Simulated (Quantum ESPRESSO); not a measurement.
# 1T-BiTeBr, 1 layer, stepped through the field along the normal, part 3 of 4

Wanted: a table for 1T-BiTeBr, 1 layer against the field along the normal, and what can be fitted to it.

Quantum ESPRESSO 7.5; plane-wave DFT, PBE, GBRV ultrasoft pseudopotentials.

So far. Step 2 (Relaxing cell and ions of the reference):  The last row is no step: it is a fresh SCF in the final cell with a new plane-wave basis, -0 meV from the row before.

## Step 5: Band structure, 0 V/Å

Bands along a path place the edges.

m0.bands.in

```
&control
  prefix = 'm0.bands'
  outdir = './out'
  pseudo_dir = './pseudo'
  calculation = 'bands'
  tefield = .true.
  dipfield = .true.
/
&system
  ibrav = 0
  nat = 3
  ntyp = 3
  ecutwfc = 40
  ecutrho = 200
  occupations = 'smearing'
  smearing = 'fd'
  degauss = 0.002
  edir = 3
  emaxpos = 0.97
  eopreg = 0.04
  eamp = 0.0
  nbnd = 20
/
&electrons
  conv_thr = 1e-07
  mixing_beta = 0.4
  electron_maxstep = 120
  mixing_mode = 'local-TF'
/
ATOMIC_SPECIES
  Br  79.9040  br_pbe_v1.4.uspp.F.UPF
  Bi  208.9804  bi_pbe_v1.uspp.F.UPF
  Te  127.6000  te_pbe_v1.uspp.F.UPF
CELL_PARAMETERS angstrom
  4.27206169500000 0.00000000000000 0.00000000000000
  -2.13603084800000 3.69971395500000 0.00000000000000
  0.00000000000000 0.00000000000000 20.11082310000000
ATOMIC_POSITIONS crystal
  Br  0.666666666700 0.333333333300 0.408191970500
  Bi  0.000000000000 0.000000000000 0.499600689300
  Te  0.333333333300 0.666666666700 0.587668201900
K_POINTS crystal_b
4
  0.0000000000 0.0000000000 0.0000000000 10
  0.5000000000 0.0000000000 0.0000000000 10
  0.3333333333 0.3333333333 0.0000000000 10
  0.0000000000 0.0000000000 0.0000000000 1
```

Started as:

```console
cp -r out/m0.scf.save out/m0.bands.save
cp out/m0.scf.xml out/m0.bands.xml
OMP_NUM_THREADS=1 mpirun -n 4 pw.x -nk 4 -in m0.bands.in > m0.bands.out
```

What it wrote:

```text
[banner, memory and clock lines left out]
Program PWSCF v.7.5 starts

          URL

     Presently no symmetry can be used with electric field

     Atomic positions and unit cell read from directory:
     ./out/m0.bands.save/

     G-vector sticks info

     bravais-lattice index     =            0
     lattice parameter (alat)  =       8.0730  a.u.
     unit-cell volume          =    2145.0238 (a.u.)^3
     number of atoms/cell      =            3
     number of atomic types    =            3
     number of electrons       =        28.00
     number of Kohn-Sham states=           20
     kinetic-energy cutoff     =      40.0000  Ry
     charge density cutoff     =     200.0000  Ry
     Exchange-correlation= SLA  PW   PBE  PBE
                           (   1   4   3   4   0   0   0)

     celldm(1)=   8.073027  celldm(2)=   0.000000  celldm(3)=   0.000000
     celldm(4)=   0.000000  celldm(5)=   0.000000  celldm(6)=   0.000000

     crystal axes: (cart. coord. in units of alat)
               a(1) = (   1.000000   0.000000   0.000000 )
               a(2) = (  -0.500000   0.866025   0.000000 )
               a(3) = (   0.000000   0.000000   4.707522 )

     reciprocal axes: (cart. coord. in units 2 pi/alat)
               b(1) = (  1.000000  0.577350 -0.000000 )
               b(2) = (  0.000000  1.154701  0.000000 )
               b(3) = (  0.000000 -0.000000  0.212426 )

     PseudoPot. # 1 for Br read from file:
     ./pseudo/br_pbe_v1.4.uspp.F.UPF
     Pseudo is Ultrasoft + core correction, Zval =  7.0
     Generated by new atomic code, or converted to UPF format
     Using radial grid of  879 points,  6 beta functions with:
                l(1) =   0
                l(2) =   0
                l(3) =   1
                l(4) =   1
                l(5) =   2
                l(6) =   2
     Q(r) pseudized with  8 coefficients,  rinner =    1.100   1.100   1.100
                                                       1.100   1.100

     PseudoPot. # 2 for Bi read from file:
     ./pseudo/bi_pbe_v1.uspp.F.UPF
     Pseudo is Ultrasoft + core correction, Zval = 15.0
     Generated by new atomic code, or converted to UPF format
     Using radial grid of  899 points,  6 beta functions with:
                l(1) =   0
                l(2) =   0
                l(3) =   1
                l(4) =   1
                l(5) =   2
                l(6) =   2
     Q(r) pseudized with  6 coefficients,  rinner =    1.000   1.000   1.000
                                                       1.000   1.000

     PseudoPot. # 3 for Te read from file:
     ./pseudo/te_pbe_v1.uspp.F.UPF
     Pseudo is Ultrasoft + core correction, Zval =  6.0
     Generated by new atomic code, or converted to UPF format
     Using radial grid of  891 points,  5 beta functions with:
                l(1) =   0
                l(2) =   0
                l(3) =   1
                l(4) =   1
                l(5) =   2
     Q(r) pseudized with  6 coefficients,  rinner =    1.800   1.800   1.800
                                                       1.800   1.800

     atomic species   valence    mass     pseudopotential
     Br                7.00    79.90400     Br( 1.00)
     Bi               15.00   208.98040     Bi( 1.00)
     Te                6.00   127.60000     Te( 1.00)

     No symmetry found

   Cartesian axes

     site n.     atom                  positions (alat units)
         1        Br     tau(   1) = (   0.5000000   0.2886751   1.9215726  )
         2        Bi     tau(   2) = (   0.0000000   0.0000000   2.3518811  )
         3        Te     tau(   3) = (  -0.0000000   0.5773503   2.7664608  )

     number of k points=    31  Fermi-Dirac smearing, width (Ry)=  0.0020
                       cart. coord. in units 2pi/alat
        k(    1) = (   0.0000000   0.0000000   0.0000000), wk =   0.0645161
        k(    2) = (   0.0500000   0.0288675   0.0000000), wk =   0.0645161
        k(    3) = (   0.1000000   0.0577350   0.0000000), wk =   0.0645161
        k(    4) = (   0.1500000   0.0866025   0.0000000), wk =   0.0645161
        k(    5) = (   0.2000000   0.1154701   0.0000000), wk =   0.0645161
        k(    6) = (   0.2500000   0.1443376   0.0000000), wk =   0.0645161
        k(    7) = (   0.3000000   0.1732051   0.0000000), wk =   0.0645161
        k(    8) = (   0.3500000   0.2020726   0.0000000), wk =   0.0645161
        k(    9) = (   0.4000000   0.2309401   0.0000000), wk =   0.0645161
        k(   10) = (   0.4500000   0.2598076   0.0000000), wk =   0.0645161
        k(   11) = (   0.5000000   0.2886751   0.0000000), wk =   0.0645161
        k(   12) = (   0.4833333   0.3175426   0.0000000), wk =   0.0645161
        k(   13) = (   0.4666667   0.3464102   0.0000000), wk =   0.0645161
        k(   14) = (   0.4500000   0.3752777   0.0000000), wk =   0.0645161
        k(   15) = (   0.4333333   0.4041452   0.0000000), wk =   0.0645161
        k(   16) = (   0.4166667   0.4330127   0.0000000), wk =   0.0645161
        k(   17) = (   0.4000000   0.4618802   0.0000000), wk =   0.0645161
        k(   18) = (   0.3833333   0.4907477   0.0000000), wk =   0.0645161
        k(   19) = (   0.3666667   0.5196152   0.0000000), wk =   0.0645161
        k(   20) = (   0.3500000   0.5484828   0.0000000), wk =   0.0645161
        k(   21) = (   0.3333333   0.5773503   0.0000000), wk =   0.0645161
        k(   22) = (   0.3000000   0.5196152   0.0000000), wk =   0.0645161
        k(   23) = (   0.2666667   0.4618802   0.0000000), wk =   0.0645161
        k(   24) = (   0.2333333   0.4041452   0.0000000), wk =   0.0645161
        k(   25) = (   0.2000000   0.3464102   0.0000000), wk =   0.0645161
        k(   26) = (   0.1666667   0.2886751   0.0000000), wk =   0.0645161
        k(   27) = (   0.1333333   0.2309401   0.0000000), wk =   0.0645161
        k(   28) = (   0.1000000   0.1732051   0.0000000), wk =   0.0645161
        k(   29) = (   0.0666667   0.1154701   0.0000000), wk =   0.0645161
        k(   30) = (   0.0333333   0.0577350   0.0000000), wk =   0.0645161
        k(   31) = (   0.0000000   0.0000000   0.0000000), wk =   0.0645161

     Dense  grid:   102639 G-vectors     FFT dimensions: (  40,  40, 180)

     Smooth grid:    73269 G-vectors     FFT dimensions: (  36,  36, 160)

     Check: negative core charge=   -0.000003

     The potential is recalculated from file :
     ./out/m0.bands.save/charge-density

     negative rho (up, down):  4.604E-02 0.000E+00

     Adding external electric field

     Computed dipole along edir(3) :
        Dipole                0.1319 Ry au,          0.3353 Debye
        Dipole field          0.0008 Ry au,

        Potential amp.       -0.0564 Ry
        Total length         36.4838 bohr

     Starting wfcs are   17 randomized atomic wfcs +    3 random wfcs

     Band Structure Calculation
     Davidson diagonalization with overlap

     ethr =  3.57E-10,  avg # of iterations = 49.5

     End of band structure calculation

          k = 0.0000 0.0000 0.0000 (  9131 PWs)   bands (ev):

   -24.8048 -24.8048 -24.7945 -24.7884 -24.7884 -16.5555 -14.0837 -10.4302
    -4.1860  -3.9432  -3.9432  -2.8518  -2.6059  -2.6059  -0.7185   0.2089
     0.2089   2.7167   3.4360   3.7232

          k = 0.0500 0.0289 0.0000 (  9130 PWs)   bands (ev):

   -24.8049 -24.8043 -24.7942 -24.7887 -24.7885 -16.5466 -14.0669 -10.4446
    -4.2228  -4.0099  -3.9682  -2.9663  -2.6292  -2.5828  -0.5608   0.1839
     0.2514   2.7516   3.4669   3.7708

          k = 0.1000 0.0577 0.0000 (  9114 PWs)   bands (ev):

   -24.8054 -24.8030 -24.7935 -24.7896 -24.7886 -16.5205 -14.0168 -10.4890
    -4.3905  -4.1195  -4.0399  -3.2406  -2.6918  -2.5059  -0.2962   0.2296
     0.3664   2.8453   3.5431   3.8987

          k = 0.1500 0.0866 0.0000 (  9122 PWs)   bands (ev):

   -24.8062 -24.8010 -24.7924 -24.7909 -24.7889 -16.4793 -13.9341 -10.5660
    -4.6856  -4.2413  -4.1479  -3.4785  -2.7777  -2.4723  -0.2294   0.5228
     0.5495   2.9778   3.6443   4.0436

          k = 0.2000 0.1155 0.0000 (  9136 PWs)   bands (ev):

   -24.8074 -24.7985 -24.7928 -24.7905 -24.7892 -16.4264 -13.8206 -10.6785
    -5.0276  -4.4172  -4.2781  -3.5907  -2.8715  -2.5402  -0.2038   0.6863
     0.9161   3.1263   3.7459   3.9889

          k = 0.2500 0.1443 0.0000 (  9142 PWs)   bands (ev):

   -24.8089 -24.7959 -24.7944 -24.7894 -24.7887 -16.3665 -13.6791 -10.8276
    -5.3663  -4.6041  -4.4150  -3.6149  -2.9623  -2.6971  -0.1337   0.8296
     1.1539   3.2468   3.7531   4.0699

          k = 0.3000 0.1732 0.0000 (  9174 PWs)   bands (ev):

   -24.8106 -24.7959 -24.7936 -24.7893 -24.7869 -16.3053 -13.5142 -11.0094
    -5.6684  -4.7582  -4.5446  -3.6076  -3.0434  -2.8922  -0.0427   0.9386
     1.2351   3.2458   3.8454   4.3287

          k = 0.3500 0.2021 0.0000 (  9176 PWs)   bands (ev):

   -24.8122 -24.7971 -24.7922 -24.7884 -24.7852 -16.2487 -13.3348 -11.2126
    -5.9140  -4.8657  -4.6559  -3.6060  -3.1104  -3.0710   0.0382   1.0118
     1.2170   3.1395   4.0991   4.6572

          k = 0.4000 0.2309 0.0000 (  9190 PWs)   bands (ev):

   -24.8136 -24.7981 -24.7919 -24.7870 -24.7838 -16.2030 -13.1576 -11.4144
    -6.0933  -4.9289  -4.7407  -3.6342  -3.1892  -3.1603   0.0941   1.0551
     1.1679   3.0228   4.4357   5.0223

          k = 0.4500 0.2598 0.0000 (  9190 PWs)   bands (ev):

   -24.8145 -24.7987 -24.7919 -24.7859 -24.7828 -16.1732 -13.0148 -11.5756
    -6.2019  -4.9583  -4.7936  -3.6811  -3.2401  -3.1911   0.1238   1.0769
     1.1284   2.9399   4.8173   5.3858

          k = 0.5000 0.2887 0.0000 (  9178 PWs)   bands (ev):

   -24.8148 -24.7989 -24.7919 -24.7855 -24.7825 -16.1628 -12.9569 -11.6403
    -6.2383  -4.9662  -4.8116  -3.7038  -3.2519  -3.2014   0.1327   1.0835
     1.1141   2.9103   5.1695   5.2739

          k = 0.4833 0.3175 0.0000 (  9178 PWs)   bands (ev):

   -24.8146 -24.7988 -24.7921 -24.7856 -24.7825 -16.1618 -12.9506 -11.6461
    -6.2320  -4.9778  -4.8359  -3.6978  -3.2644  -3.1906   0.1741   1.0256
     1.1588   2.9306   5.1775   5.2853

          k = 0.4667 0.3464 0.0000 (  9174 PWs)   bands (ev):

   -24.8140 -24.7986 -24.7924 -24.7859 -24.7826 -16.1588 -12.9315 -11.6634
    -6.2133  -5.0223  -4.8909  -3.6847  -3.3146  -3.1441   0.2915   0.9420
     1.2063   2.9919   5.1989   5.3170

          k = 0.4500 0.3753 0.0000 (  9176 PWs)   bands (ev):

   -24.8131 -24.7982 -24.7931 -24.7864 -24.7827 -16.1541 -12.9001 -11.6924
    -6.1826  -5.1136  -4.9446  -3.6745  -3.3847  -3.0759   0.4664   0.8494
     1.2491   3.0948   5.2288   5.3609

          k = 0.4333 0.4041 0.0000 (  9178 PWs)   bands (ev):

   -24.8119 -24.7977 -24.7939 -24.7870 -24.7828 -16.1481 -12.8568 -11.7328
    -6.1405  -5.2342  -4.9977  -3.6782  -3.4462  -3.0066   0.6706   0.7602
     1.2908   3.2413   5.2621   5.4028

          k = 0.4167 0.4330 0.0000 (  9156 PWs)   bands (ev):

   -24.8104 -24.7970 -24.7949 -24.7878 -24.7830 -16.1411 -12.8025 -11.7845
    -6.0885  -5.3588  -5.0621  -3.7027  -3.4768  -2.9508   0.6666   0.8928
     1.3350   3.4338   5.2919   5.4265

          k = 0.4000 0.4619 0.0000 (  9158 PWs)   bands (ev):

   -24.8089 -24.7964 -24.7959 -24.7886 -24.7831 -16.1337 -12.7384 -11.8464
    -6.0291  -5.4714  -5.1417  -3.7364  -3.4790  -2.9164   0.5975   1.0802
     1.3868   3.6749   5.3046   5.4271

          k = 0.3833 0.4907 0.0000 (  9180 PWs)   bands (ev):

   -24.8073 -24.7976 -24.7952 -24.7895 -24.7834 -16.1267 -12.6671 -11.9163
    -5.9677  -5.5591  -5.2342  -3.7623  -3.4683  -2.9044   0.5466   1.2142
     1.4525   3.9641   5.2854   5.4189

          k = 0.3667 0.5196 0.0000 (  9178 PWs)   bands (ev):

   -24.8057 -24.7990 -24.7943 -24.7904 -24.7835 -16.1208 -12.5937 -11.9891
    -5.9161  -5.6064  -5.3332  -3.7746  -3.4556  -2.9088   0.5146   1.2882
     1.5224   4.2900   5.2360   5.4049

          k = 0.3500 0.5485 0.0000 (  9164 PWs)   bands (ev):

   -24.8043 -24.8002 -24.7932 -24.7913 -24.7837 -16.1167 -12.5298 -12.0530
    -5.8905  -5.5976  -5.4293  -3.7763  -3.4472  -2.9194   0.4987   1.3227
     1.5704   4.6032   5.1889   5.3717

          k = 0.3333 0.5774 0.0000 (  9162 PWs)   bands (ev):

   -24.8036 -24.8008 -24.7925 -24.7920 -24.7837 -16.1152 -12.5011 -12.0818
    -5.8867  -5.5589  -5.4934  -3.7749  -3.4449  -2.9249   0.4945   1.3328
     1.5858   4.7403   5.2438   5.2934

          k = 0.3000 0.5196 0.0000 (  9160 PWs)   bands (ev):

   -24.8052 -24.7993 -24.7939 -24.7909 -24.7835 -16.1225 -12.6161 -11.9650
    -5.8756  -5.6551  -5.3169  -3.7942  -3.4407  -2.8966   0.5024   1.2956
     1.5430   4.5273   4.8853   5.3110

          k = 0.2667 0.4619 0.0000 (  9182 PWs)   bands (ev):

   -24.8070 -24.7975 -24.7950 -24.7907 -24.7831 -16.1470 -12.8432 -11.7294
    -5.8357  -5.6643  -5.0751  -3.8415  -3.4116  -2.8228   0.5093   1.1902
     1.4594   4.2019   4.5891   4.9999

          k = 0.2333 0.4041 0.0000 (  9174 PWs)   bands (ev):

   -24.8080 -24.7963 -24.7955 -24.7909 -24.7833 -16.1897 -13.0910 -11.4649
    -5.7526  -5.5645  -4.8266  -3.8479  -3.3795  -2.7294   0.5013   1.0281
     1.3765   3.8796   4.4713   4.6049

          k = 0.2000 0.3464 0.0000 (  9180 PWs)   bands (ev):

   -24.8083 -24.7961 -24.7955 -24.7909 -24.7845 -16.2485 -13.3308 -11.2032
    -5.5827  -5.4096  -4.5935  -3.7625  -3.3633  -2.6332   0.4650   0.8199
     1.3141   3.6259   4.2341   4.4584

          k = 0.1667 0.2887 0.0000 (  9162 PWs)   bands (ev):

   -24.8078 -24.7969 -24.7947 -24.7904 -24.7865 -16.3176 -13.5483 -10.9651
    -5.3184  -5.2142  -4.3940  -3.6063  -3.3351  -2.5445   0.3845   0.5842
     1.2562   3.4353   3.9662   4.2819

          k = 0.1333 0.2309 0.0000 (  9138 PWs)   bands (ev):

   -24.8070 -24.7985 -24.7933 -24.7900 -24.7888 -16.3895 -13.7349 -10.7658
    -5.0224  -4.9222  -4.2408  -3.5085  -3.1830  -2.4746   0.2582   0.3545
     1.1267   3.2469   3.8553   4.0525

          k = 0.1000 0.1732 0.0000 (  9114 PWs)   bands (ev):

   -24.8061 -24.8005 -24.7919 -24.7912 -24.7891 -16.4559 -13.8850 -10.6134
    -4.7397  -4.5307  -4.1366  -3.4516  -2.9453  -2.4435   0.0826   0.1911
     0.8492   3.0524   3.7152   4.0816

          k = 0.0667 0.1155 0.0000 (  9102 PWs)   bands (ev):

   -24.8054 -24.8026 -24.7931 -24.7900 -24.7887 -16.5092 -13.9946 -10.5092
    -4.4481  -4.1987  -4.0625  -3.2906  -2.7511  -2.4796  -0.1631   0.1335
     0.4951   2.8835   3.5748   3.9491

          k = 0.0333 0.0577 0.0000 (  9111 PWs)   bands (ev):

   -24.8049 -24.8042 -24.7941 -24.7888 -24.7884 -16.5436 -14.0613 -10.4495
    -4.2373  -4.0271  -3.9781  -3.0012  -2.6400  -2.5711  -0.5149   0.1722
     0.2710   2.7628   3.4764   3.7862

          k = 0.0000 0.0000 0.0000 (  9131 PWs)   bands (ev):

   -24.8048 -24.8048 -24.7945 -24.7884 -24.7884 -16.5555 -14.0837 -10.4302
    -4.1860  -3.9432  -3.9432  -2.8518  -2.6059  -2.6059  -0.7185   0.2089
     0.2089   2.7167   3.4360   3.7232

     XML data file, pseudopotentials, collected wavefunctions

                                        0.00s GPU  (     403 calls)
```

The job ended after 24 s (4 MPI ranks of Arm Neoverse V1, shared host; peak memory 0.41 GiB).

This step gave:

| Property | Result |
| --- | --- |
| valence top, on the run's zero | -2.443 eV |
| gap by band count | 1.725 eV |

Band numbers count within the set of bands kept for display. The electronic bands at the labelled points (eV, zero at the highest filled level of the SCF mesh; v1 is the highest filled band, c1 the lowest empty one):

| point | v4 | v3 | v2 | v1 | c1 | c2 | c3 | c4 |
| --- | --- | --- | --- | --- | --- | --- | --- | --- |
| Γ | -1.46 | -0.37 | -0.12 | -0.12 | 1.76 | 2.69 | 2.69 | 5.20 |
| halfway | -1.93 | -1.13 | -0.48 | -0.21 | 2.35 | 3.31 | 3.64 | 5.73 |
| M | -2.33 | -1.22 | -0.77 | -0.72 | 2.62 | 3.57 | 3.60 | 5.39 |
| halfway | -2.58 | -1.22 | -0.99 | -0.47 | 3.15 | 3.38 | 3.82 | 5.92 |
| K | -3.01 | -1.29 | -0.96 | -0.44 | 2.98 | 3.82 | 4.07 | 7.22 |
| halfway | -1.91 | -1.12 | -0.85 | -0.06 | 2.87 | 3.07 | 3.74 | 5.92 |
| Γ | -1.46 | -0.37 | -0.12 | -0.12 | 1.76 | 2.69 | 2.69 | 5.20 |

Along this path the valence top lies between K and Γ and the conduction bottom at Γ.

## Step 6: Ground state, 0.05 V/Å

m1.scf.in

```
&control
  prefix = 'm1.scf'
  outdir = './out'
  pseudo_dir = './pseudo'
  calculation = 'scf'
  tprnfor = .true.
  tefield = .true.
  dipfield = .true.
/
&system
  ibrav = 0
  nat = 3
  ntyp = 3
  ecutwfc = 40
  ecutrho = 200
  occupations = 'smearing'
  smearing = 'fd'
  degauss = 0.002
  edir = 3
  emaxpos = 0.97
  eopreg = 0.04
  eamp = 0.00097235
  nbnd = 20
/
&electrons
  conv_thr = 1e-09
  mixing_beta = 0.4
  electron_maxstep = 120
  mixing_mode = 'plain'
  startingpot = 'file'
/
ATOMIC_SPECIES
  Br  79.9040  br_pbe_v1.4.uspp.F.UPF
  Bi  208.9804  bi_pbe_v1.uspp.F.UPF
  Te  127.6000  te_pbe_v1.uspp.F.UPF
CELL_PARAMETERS angstrom
  4.27206169500000 0.00000000000000 0.00000000000000
  -2.13603084800000 3.69971395500000 0.00000000000000
  0.00000000000000 0.00000000000000 20.11082310000000
ATOMIC_POSITIONS crystal
  Br  0.666666666700 0.333333333300 0.408191970500
  Bi  0.000000000000 0.000000000000 0.499600689300
  Te  0.333333333300 0.666666666700 0.587668201900
K_POINTS automatic
  6 6 1 0 0 0
```

Started as:

```console
cp -r out/m0.scf.save out/m1.scf.save
OMP_NUM_THREADS=1 mpirun -n 4 pw.x -nk 2 -in m1.scf.in > m1.scf.out
```

What it wrote:

```text
[banner, memory and clock lines left out]
Program PWSCF v.7.5 starts
[...]
number of electrons       =        28.00
     number of Kohn-Sham states=           20
     kinetic-energy cutoff     =      40.0000  Ry
     charge density cutoff     =     200.0000  Ry
[...]
number of k points=    20  Fermi-Dirac smearing, width (Ry)=  0.0020
[...]
Dense  grid:   102639 G-vectors     FFT dimensions: (  40,  40, 180)
[...]
The initial density is read from file :
[...]
negative rho (up, down):  4.604E-02 0.000E+00
[...]
Starting wfcs are   17 randomized atomic wfcs +    3 random wfcs
[...]
negative rho (up, down):  4.608E-02 0.000E+00
[...]
estimated scf accuracy    <       0.00406104 Ry
[...]
negative rho (up, down):  4.604E-02 0.000E+00
[...]
estimated scf accuracy    <       0.04599695 Ry
[...]
negative rho (up, down):  4.604E-02 0.000E+00
[...]
estimated scf accuracy    <       0.00000482 Ry
[...]
negative rho (up, down):  4.605E-02 0.000E+00
[...]
estimated scf accuracy    <       0.00000118 Ry
[...]
negative rho (up, down):  4.605E-02 0.000E+00
[...]
estimated scf accuracy    <       0.00000004 Ry
[...]
negative rho (up, down):  4.605E-02 0.000E+00
[...]
estimated scf accuracy    <       0.00000001 Ry
[...]
negative rho (up, down):  4.605E-02 0.000E+00
[...]
estimated scf accuracy    <          2.8E-09 Ry
[...]
negative rho (up, down):  4.605E-02 0.000E+00
[...]
Computed dipole along edir(3) :
        Dipole                0.1782 Ry au,          0.4530 Debye
        Dipole field          0.0010 Ry au,
        E field amplitude [Ha a.u.]:  9.7235E-04
        Potential amp.       -0.0052 Ry
        Total length         36.4838 bohr
[...]
the Fermi energy is    -1.5590 ev
!    total energy              =    -258.72764920 Ry
     estimated scf accuracy    <          3.8E-10 Ry
     smearing contrib. (-TS)   =      -0.00000000 Ry
     internal energy E=F+TS    =    -258.72764920 Ry
[...]
one-electron contribution =    -713.59903397 Ry
     hartree contribution      =     362.45289657 Ry
     xc contribution           =    -105.14681963 Ry
     ewald contribution        =     197.56546833 Ry
     electric field correction =      -0.00016051 Ry
     convergence has been achieved in   8 iterations
     negative rho (up, down):  4.605E-02 0.000E+00
[...]
Total force =     0.004587     Total SCF correction =     0.000048
[...]
```

It took 27 s on 4 MPI ranks; peak memory 0.63 GiB.

Read from the output:

- free energy: -3520.1690 eV
- Fermi energy: -1.559 eV
- dipole along the normal: 0.09431 e·Å
- valence top, on the run's zero: -2.468 eV
- conduction bottom, on the run's zero: -0.7052 eV
- gap by band count: 1.763 eV

(Part 3 of 4 ends here.)

[Logs are printed without paths, hosts, clocks, repeated set-up lines and the standing remarks that a program may print on its own settings, such as how far it seeks lower states.]

[Hosts, paths, dates, database ids (printed as entryN), source tags and the programs' standing remarks are cut or masked in the printed files.]

[Maps of the electrostatic potential energy from the unnamed code leave out the sawtooth potential of an applied field or a dipole correction, so their vacuum need not be flat; planar profiles and work functions include it.]
